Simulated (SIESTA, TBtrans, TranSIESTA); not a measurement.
# 9 atomic layers of AlAs(001), As-terminated, between Au(100) leads (relaxed at zero bias, lead layers held): electron transport, part 5 of 5

How does 9 atomic layers of AlAs(001), As-terminated, between Au(100) leads (relaxed at zero bias, lead layers held) carry current as the voltage rises? The current runs along the third cell vector; the first and last atoms are layers of the leads.

SIESTA 5.4.2, TranSIESTA 5.4.2 and TBtrans 5.4.2; PBE, numerical atomic orbitals (SZP), PseudoDojo norm-conserving files converted to PSML; Green functions with half-infinite leads (the session's first sound run).

So far. Step 11 (Transmission and current under bias, bias 0.6 V): The current is 1.18 μA for both spins, so I/V is 0.0255 G0. TBtrans prints one spin, half of that. Step 12 (Self-consistent junction under bias, bias 0.8 V): The open region is not held to a fixed charge; it ends 0.032 electron over neutrality, which can shift levels. Between means over 1.5 Å inside either lead (below z = 11.5 and above 28.0 Å) the potential energy changes by 98.1 % of the bias.

## (13) The series together

The series side by side:

```
bias (V)  excess charge of the open region (e)
     0.2                                0.0318
     0.4                                 0.032
     0.6                                 0.032
     0.8                                0.0321
```

The runs together. Table of potential energy less that at 0 V by z:

| z (Å) | 0.2 (eV) | 0.4 (eV) | 0.6 (eV) | 0.8 (eV) |
| --- | --- | --- | --- | --- |
| 0 | 0.1 | 0.200 | 0.300 | 0.400 |
| 2 | 0.100 | 0.201 | 0.300 | 0.400 |
| 4 | 0.100 | 0.201 | 0.301 | 0.400 |
| 6 | 0.101 | 0.202 | 0.301 | 0.401 |
| 8 | 0.100 | 0.202 | 0.300 | 0.400 |
| 10 | 0.0991 | 0.196 | 0.296 | 0.393 |
| 12 | 0.0925 | 0.185 | 0.280 | 0.373 |
| 14 | 0.0787 | 0.158 | 0.238 | 0.320 |
| 16 | 0.0509 | 0.0985 | 0.148 | 0.199 |
| 18 | 0.00872 | 0.0191 | 0.0292 | 0.0418 |
| 20 | -0.0282 | -0.0531 | -0.0783 | -0.0995 |
| 22 | -0.0630 | -0.124 | -0.184 | -0.238 |
| 24 | -0.0883 | -0.174 | -0.261 | -0.342 |
| 26 | -0.0982 | -0.191 | -0.290 | -0.383 |
| 28 | -0.100 | -0.196 | -0.297 | -0.394 |
| 30 | -0.101 | -0.200 | -0.300 | -0.398 |
| 32 | -0.101 | -0.201 | -0.300 | -0.398 |
| 34 | -0.101 | -0.201 | -0.301 | -0.400 |
| 36 | -0.101 | -0.201 | -0.301 | -0.401 |
| 38 | -0.101 | -0.201 | -0.301 | -0.402 |

## (14) Transmission and current under bias, bias 0.8 V

This step: PBE, numerical atomic orbitals (SZP), PseudoDojo norm-conserving files converted to PSML; open system by non-equilibrium Green functions (TBtrans 5.4.2).

TBT.fdf reads:

```
TS.Voltage 0.8 eV
%block TBT.k
  12 0 0 0.0
  0 12 0 0.0
  0 0 1 0.0
%endblock TBT.k
%block TBT.Contour.line
  from -1.02 eV to 1.02 eV
  delta 0.04 eV
  method mid-rule
%endblock TBT.Contour.line
TBT.T.Bulk true
TBT.DOS.Gf true
TBT.T.Eig 0
TBT.Elecs.Eta 0.0001 eV
%include DEV.fdf
```

On the command line:

```
> OMP_NUM_THREADS=1 mpirun -n 4 tbtrans TBT.fdf > main.tbt0.8.out
```

Log:

```text
[set-up: chosen lines alone; mixer, timer, moment and ruler lines and repeats of a warning are left out throughout]
                           *  WELCOME TO TBtrans  *
reinit: Reading from file TBT.fdf
reinit: System Label: DEV
tbt: Number of transport k-points = 74
tbt: Electronic temperature (reference)             =  300.0000 K
tbt: Voltage                                        =    0.8000 Volts
tbt:           >> Electrodes <<
tbt: >> Left
tbt:   Chemical shift                               =    0.400000 eV
tbt:   Electronic temperature                       =  300.000000 K
[...]
tbt:   Electronic temperature                       =  300.000000 K
tbt:   Electrode self-energy imaginary Eta          =  0.1000E-03 eV
ts:              >> TBtrans contour <<
 Left principal cell is perfect!
 Right principal cell is perfect!
Region (19): [A]-device
  [ 9 -- 27 ]
  [ 1 -- 8 ]
  [ 9 -- 14 ]
  [ 28 -- 35 ]
  [ 21 -- 27 ]
Region (4): [TRI] device region
tbt: [memory] sum of electrode and sparse: 6.844 MB
tbt: Estimated file size of DEV.TBT.nc: 6.444 MB
[...]
Currents (ensure entire Fermi function window):
Left -> Right, V [V] / I [A]: 0.800000     V / 0.801236E-06 A
Left -> Right, V [V] / P [W]: 0.800000     V / -.321145E-06 W
```

It took 1.8 min on 4 MPI ranks of Arm Neoverse V2, shared host; peak memory 0.19 GiB.

One spin; bias 0.8 V. The transmission by energy, zero at the mean Fermi level:

energy (eV), transmission and a bar from the least value:
```
   -1.000     0.0674 ############################
   -0.920     0.0377 ##########
   -0.880     0.0316 #######
   -0.800     0.0322 #######
   -0.720     0.0418 #############
   -0.640     0.0602 ########################
   -0.600     0.0427 #############
   -0.520     0.0319 #######
   -0.440     0.0471 ################
   -0.360     0.0246 ###
   -0.320     0.0201 
   -0.240     0.0211 #
   -0.160     0.0224 #
   -0.120     0.0230 ##
   -0.040     0.0287 #####
    0.000     0.0242 ##
    0.040     0.0429 #############
    0.120     0.0212 #
    0.160     0.0206 
    0.240     0.0333 ########
    0.320     0.0230 ##
    0.360     0.0241 ##
    0.440     0.0322 #######
    0.520     0.0377 ##########
    0.600     0.0506 ##################
    0.640     0.0676 ############################
    0.720     0.0570 ######################
    0.800     0.0537 ####################
    0.880     0.0587 #######################
    0.920     0.0606 ########################
    0.960     0.0709 ##############################
    1.000     0.0646 ##########################
```

The current is 1.60 μA for both spins, so I/V is 0.0259 G0. TBtrans prints one spin, half of that.

## (15) The series together

The runs compared:

| bias (V) | current (A, both spins) |
| --- | --- |
| 0.2 | 3.38e-7 |
| 0.4 | 8.18e-7 |
| 0.6 | 1.18e-6 |
| 0.8 | 1.60e-6 |

The runs together. Table of transmission by energy, zero at the mean Fermi level:

```
energy (eV)     0.2     0.4     0.6     0.8
     -1.000  0.0533  0.0552  0.0612  0.0674
     -0.920  0.0403  0.0373  0.0358  0.0377
     -0.840  0.0307  0.0273  0.0263  0.0308
     -0.760  0.0224  0.0250  0.0277  0.0368
     -0.680  0.0211  0.0254  0.0414  0.0451
     -0.600  0.0234  0.0331  0.0402  0.0427
     -0.520  0.0284  0.0320  0.0304  0.0319
     -0.480  0.0315  0.0371  0.0259  0.0388
     -0.440  0.0267  0.0228  0.0237  0.0471
     -0.360  0.0251  0.0191  0.0311  0.0246
     -0.320  0.0334  0.0190  0.0188  0.0201
     -0.280  0.0260  0.0227  0.0168  0.0252
     -0.200  0.0390  0.0227  0.0236  0.0185
     -0.120  0.0219  0.0449  0.0233  0.0230
     -0.040  0.0209  0.0212  0.0475  0.0287
      0.000  0.0253  0.0209  0.0294  0.0242
      0.040  0.0194  0.0255  0.0273  0.0429
      0.120  0.0258  0.0271  0.0214  0.0212
      0.200  0.0297  0.0212  0.0207  0.0209
      0.280  0.0301  0.0231  0.0210  0.0225
      0.360  0.0345  0.0289  0.0254  0.0241
      0.440  0.0276  0.0357  0.0303  0.0322
      0.520  0.0291  0.0328  0.0399  0.0377
      0.600  0.0339  0.0372  0.0449  0.0506
      0.680  0.0423  0.0467  0.0518  0.0572
      0.760  0.0568  0.0597  0.0604  0.0562
      0.840  0.0684  0.0626  0.0584  0.0561
      0.920  0.0847  0.0778  0.0663  0.0606
      0.960  0.0973  0.0834  0.0739  0.0709
      1.000  0.0902  0.0850  0.0743  0.0646
```

## (16) Current against voltage, case first run

This step: PBE, numerical atomic orbitals (SZP), PseudoDojo norm-conserving files converted to PSML; open system by non-equilibrium Green functions (SIESTA post-processed).

The currents of all voltages are gathered, beside the estimate that a fixed zero-bias T(E) would give.

The current through one cell, both spins by bias:

| bias (V) | self-consistent (μA) | from the zero-bias transmission (μA) |
| --- | --- | --- |
| 0.000 | 0 | 0 |
| 0.200 | 0.338 | 0.324 |
| 0.400 | 0.818 | 0.730 |
| 0.600 | 1.18 | 1.24 |
| 0.800 | 1.60 | 1.72 |

## (17) Self-consistent junction, 0 V: basis = "DZ"

This step: PBE, numerical atomic orbitals (DZ), PseudoDojo norm-conserving files converted to PSML; open system by non-equilibrium Green functions (TranSIESTA 5.4.2).

Changed here: basis DZ. A smaller basis is cheaper as a rule and a larger one more complete; the conductance shows what that is worth. The electrode was run again at this level first.

DEV.fdf reads:

```
SystemLabel DEV
NumberOfAtoms 35
NumberOfSpecies 3
%block ChemicalSpeciesLabel
  1 79 Au
  2 33 As
  3 13 Al
%endblock ChemicalSpeciesLabel
LatticeConstant 1.0 Ang
%block LatticeVectors
  4.170000 0.000000 0.000000
  0.000000 4.170000 0.000000
  0.000000 0.000000 39.384954
%endblock LatticeVectors
AtomicCoordinatesFormat Ang
%block AtomicCoordinatesAndAtomicSpecies
  0.000000 0.000000 1.042500 1
  2.085000 2.085000 1.042500 1
  2.085000 0.000000 3.127500 1
  0.000000 2.085000 3.127500 1
  0.000000 0.000000 5.212500 1
  2.085000 2.085000 5.212500 1
  2.085000 0.000000 7.297500 1
  0.000000 2.085000 7.297500 1
  0.000000 0.000000 9.344713 1
  2.085000 2.085000 9.312136 1
  2.085000 -0.000000 11.274263 1
  -0.000000 2.085000 11.512539 1
  0.000000 0.000000 13.144156 2
  2.085000 -0.000000 14.495861 3
  2.085001 2.084999 15.870518 2
  0.000000 2.085000 17.261350 3
  0.000000 0.000000 18.649877 2
  2.085000 0.000000 20.039005 3
  2.085000 2.085000 21.430890 2
  0.000000 2.085000 22.807973 3
  -0.000000 0.000000 24.164821 2
  2.085000 -0.000000 25.798766 1
  0.000000 2.085000 26.044475 1
  -0.000000 0.000000 27.984976 1
  2.085000 2.085000 28.004647 1
  2.085000 -0.000000 30.044117 1
  -0.000000 2.085000 30.039044 1
  0.000000 0.000000 32.087454 1
  2.085000 2.085000 32.087454 1
  2.085000 0.000000 34.172454 1
  0.000000 2.085000 34.172454 1
  0.000000 0.000000 36.257454 1
  2.085000 2.085000 36.257454 1
  2.085000 0.000000 38.342454 1
  0.000000 2.085000 38.342454 1
%endblock AtomicCoordinatesAndAtomicSpecies
XC.Functional GGA
XC.Authors PBE
PAO.BasisSize DZ
PAO.EnergyShift 0.01 Ry
PAO.SplitNorm 0.15
Mesh.Cutoff 300 Ry
ElectronicTemperature 300 K
Spin non-polarized
MaxSCFIterations 200
SCF.MustConverge true
SCF.DM.Tolerance 0.002
SCF.H.Tolerance 0.03 eV
TS.SCF.DM.Tolerance 0.0001
TS.SCF.H.Tolerance 2.205e-04 Ry
SCF.Mixer.Method Pulay
SCF.Mixer.Weight 0.05
SCF.Mixer.History 10
WriteMullikenPop 1
%block kgrid.MonkhorstPack
  6 0 0 0.0
  0 6 0 0.0
  0 0 2 0.0
%endblock kgrid.MonkhorstPack
%block TS.Elecs
  Left
  Right
%endblock TS.Elecs
%block TS.Elec.Left
  HS ELEC.TSHS
  DM-init bulk
  chemical-potential Left
  semi-inf-direction -A3
  electrode-position 1
  bulk true
  Eta 0.0001 eV
  Out-of-core true
  tbt.Out-of-core false
%endblock TS.Elec.Left
%block TS.Elec.Right
  HS ELEC.TSHS
  DM-init bulk
  chemical-potential Right
  semi-inf-direction +A3
  electrode-position end -1
  bulk true
  Eta 0.0001 eV
  Out-of-core true
  tbt.Out-of-core false
%endblock TS.Elec.Right
%block TS.ChemPots
  Left
  Right
%endblock TS.ChemPots
%block TS.ChemPot.Left
  mu V/2
  contour.eq
    begin
      C-Left
      T-Left
    end
%endblock TS.ChemPot.Left
%block TS.Contour.C-Left
  part circle
  from -130.0 eV + V/2 to -10 kT + V/2
  points 40
  method g-legendre
%endblock TS.Contour.C-Left
%block TS.Contour.T-Left
  part tail
  from prev to inf
  points 10
  method g-fermi
%endblock TS.Contour.T-Left
%block TS.ChemPot.Right
  mu -V/2
  contour.eq
    begin
      C-Right
      T-Right
    end
%endblock TS.ChemPot.Right
%block TS.Contour.C-Right
  part circle
  from -130.0 eV - V/2 to -10 kT - V/2
  points 40
  method g-legendre
%endblock TS.Contour.C-Right
%block TS.Contour.T-Right
  part tail
  from prev to inf
  points 10
  method g-fermi
%endblock TS.Contour.T-Right
TS.Elecs.Neglect.Principal true
TS.Contours.Eq.Pole 2.5 eV
%block TS.Contours.nEq
  neq
%endblock TS.Contours.nEq
%block TS.Contour.nEq.neq
  part line
  from -|V|/2 - 5 kT to |V|/2 + 5 kT
  delta 0.02 eV
  method mid-rule
%endblock TS.Contour.nEq.neq
Diag.ParallelOverK true
SaveElectrostaticPotential true
DM.UseSaveDM true
SolutionMethod transiesta
TS.Voltage 0 eV
TS.SCF.dQ.Converge false
TS.Contours.nEq.Eta 0.005 eV
```

On the command line:

```
> OMP_NUM_THREADS=1 mpirun -n 4 siesta DEV.fdf > main.v0.scf0.out
```

Log:

```text
[...]
initatomlists: Number of atoms, orbitals, and projectors:     35   513   812
siesta: k-grid: Number of k-points = 46
ts: Voltage                                         =    0.0000 Volts
Attempting to read DM, EDM from TSDE file... Failed...
Attempting to read DM from file... Failed...
InitMesh: MESH = 48 x 48 x 432 = 995328
[...]
iscf     Eharris(eV)        E_KS(eV)     FreeEng(eV)     dDmax    Ef(eV) dHmax(eV)
[...]
ts-scf:   12  -139231.971562  -139232.039515  -139232.039515  0.003566 -1.078785  0.045121
[...]
ts-scf:   14  -139232.051566  -139232.048878  -139232.048878  0.000273 -1.078785  0.001395
ts-q:   277.182   152.311    -0.177   152.311    -0.272  0.441E-01
ts-scf:   15  -139232.048850  -139232.048863  -139232.048863  0.000018 -1.078785  0.001134
[...]
SCF Convergence by DM+H criterion
max |DM_out - DM_in|         :     0.0000181748
max |H_out - H_in|      (eV) :     0.0011336511
     Q(TS) - Q(dev)          :     0.0441481252
SCF cycle converged after 15 iterations
Total charge                  [Q]  :    581.04415
Excess charge                [dQ]  :  4.41481E-02
siesta:         Total = -119455.005445
siesta:         Fermi =      -1.078785
Job completed
```

The job ended after 6.3 min (4 MPI ranks; peak memory 1.1 GiB).

This step gave:

```yaml
orbitals: 513
excess_charge_of_the_open_region: 0.0441 e
```

The open region is not held to a fixed charge; it ends 0.044 electron over neutrality, which can shift levels.

## (18) T(E) at 0 V: basis = "DZ"

This step: PBE, numerical atomic orbitals (DZ), PseudoDojo norm-conserving files converted to PSML; open system by non-equilibrium Green functions (TBtrans 5.4.2).

TBT.fdf: that of step 14 with these lines changed.

```diff
@@ -1,2 +1,2 @@
-TS.Voltage 0.8 eV
+TS.Voltage 0 eV
 %block TBT.k
```

On the command line:

```
> OMP_NUM_THREADS=1 mpirun -n 4 tbtrans TBT.fdf > main.v0.tbt0.out
```

Log:

```text
[set-up: chosen lines alone; mixer, timer, moment and ruler lines and repeats of a warning are left out throughout]
                           *  WELCOME TO TBtrans  *
reinit: Reading from file TBT.fdf
reinit: System Label: DEV
tbt: Number of transport k-points = 74
tbt: Electronic temperature (reference)             =  300.0000 K
tbt: No applied bias
tbt:           >> Electrodes <<
tbt: >> Left
tbt:   Chemical shift                               =    0.000000 eV
tbt:   Electronic temperature                       =  300.000000 K
[...]
tbt:   Electronic temperature                       =  300.000000 K
tbt:   Electrode self-energy imaginary Eta          =  0.1000E-03 eV
ts:              >> TBtrans contour <<
 Left principal cell is perfect!
 Right principal cell is perfect!
Region (19): [A]-device
  [ 9 -- 27 ]
  [ 1 -- 8 ]
  [ 9 -- 14 ]
  [ 28 -- 35 ]
  [ 21 -- 27 ]
Region (4): [TRI] device region
tbt: [memory] sum of electrode and sparse: 5.753 MB
tbt: Estimated file size of DEV.TBT.nc: 7.437 MB
[...]
Currents (ensure entire Fermi function window):
Left -> Right, V [V] / I [A]:  0.00000     V /  0.00000     A
Left -> Right, V [V] / P [W]:  0.00000     V /  0.00000     W
```

Wall time 3.7 min (4 MPI ranks); peak memory 0.2 GiB.

Numbers from this step:

- transmission at the Fermi level: 0.05613
- open channels of the lead: 2.062
- conductance: 0.04801 G₀
- conductance per area: 2.14e13 S/m²

One spin. Transmission against energy, zero at the Fermi level:

```
energy (eV)  transmission
     -1.000        0.0744
     -0.920        0.0596
     -0.800        0.0489
     -0.720        0.0364
     -0.600        0.0339
     -0.520        0.0386
     -0.440        0.0309
     -0.320        0.0292
     -0.240        0.0292
     -0.160        0.0410
     -0.040        0.0396
      0.000        0.0561
      0.040        0.0429
      0.080        0.0735
      0.160        0.0537
      0.240        0.0763
      0.320        0.0503
      0.440        0.0598
      0.520        0.0729
      0.600        0.0846
      0.720        0.0888
      0.800        0.0891
      0.920        0.0930
      1.000        0.0965
```

The conductance is 0.0480 G0, 2.5 times that of the case first run. That is a thermal mean; T at the Fermi level itself gives 0.0561 G0, and T(E) is not smooth near it. Per area that is a resistance of 0.0467 Ω µm².

## (19) Current against voltage, case basis DZ

This step: PBE, numerical atomic orbitals (DZ), PseudoDojo norm-conserving files converted to PSML; open system by non-equilibrium Green functions (SIESTA post-processed).

Table of current through one cell, both spins by bias:

```
bias (V)  self-consistent (μA)  from the zero-bias transmission (μA)
   0.000                     0                                     0
   0.200                 0.739                                 0.740
   0.400                  1.39                                  1.45
```

## (20) Summary of results

- conductance, first run: 0.0193 G₀
- conductance, basis DZ: 0.0480 G₀
- largest force component left on a free atom in the relaxation shown, at its settings: 0.0481 eV/Å
- current at 0.8 V, first run: 1.60 μA
- current at 0.4 V, basis DZ: 1.39 μA

In words: The junction conducts 0.0193 G0 at zero bias and carries 1.60 μA at 0.8 V. In the case first run the junction passes 1.0 % of what the lead's channels allow. At 0.8 V the self-consistent current is 0.93 times what the zero-bias transmission gives. At 0.8 V, 98 % of the bias drops between the leads' faces. In the case basis DZ T(E) doesn't run one way near the Fermi level; it lies from 0.036 to 0.073 within 0.08 eV. The transverse mesh and the energy step were not refined, so the conductance is not shown to be converged. TranSIESTA warns that the electrodes have fewer than the 20 k-points along the current that it recommends. The barrier is strained to the lead's lattice, with one termination and registry; semilocal functionals give it too small a gap. Spin-orbit coupling is left out. Of the session's 21 records, 5 are not shown: repeated electrode runs and relaxations, cycles of the same form as earlier ones, some side tests of settings, or summaries that rest on unsound runs.

[Logs are printed without paths, hosts, clocks, repeated set-up lines and the standing remarks that a program may print on its own settings, such as how far it seeks lower states.]

[Hosts, paths, dates, database ids (printed as entryN), source tags and the programs' standing remarks are cut or masked in the printed files.]

[The hand estimate by Mott's formula is printed only where it lies within 25 % of the full integral.]
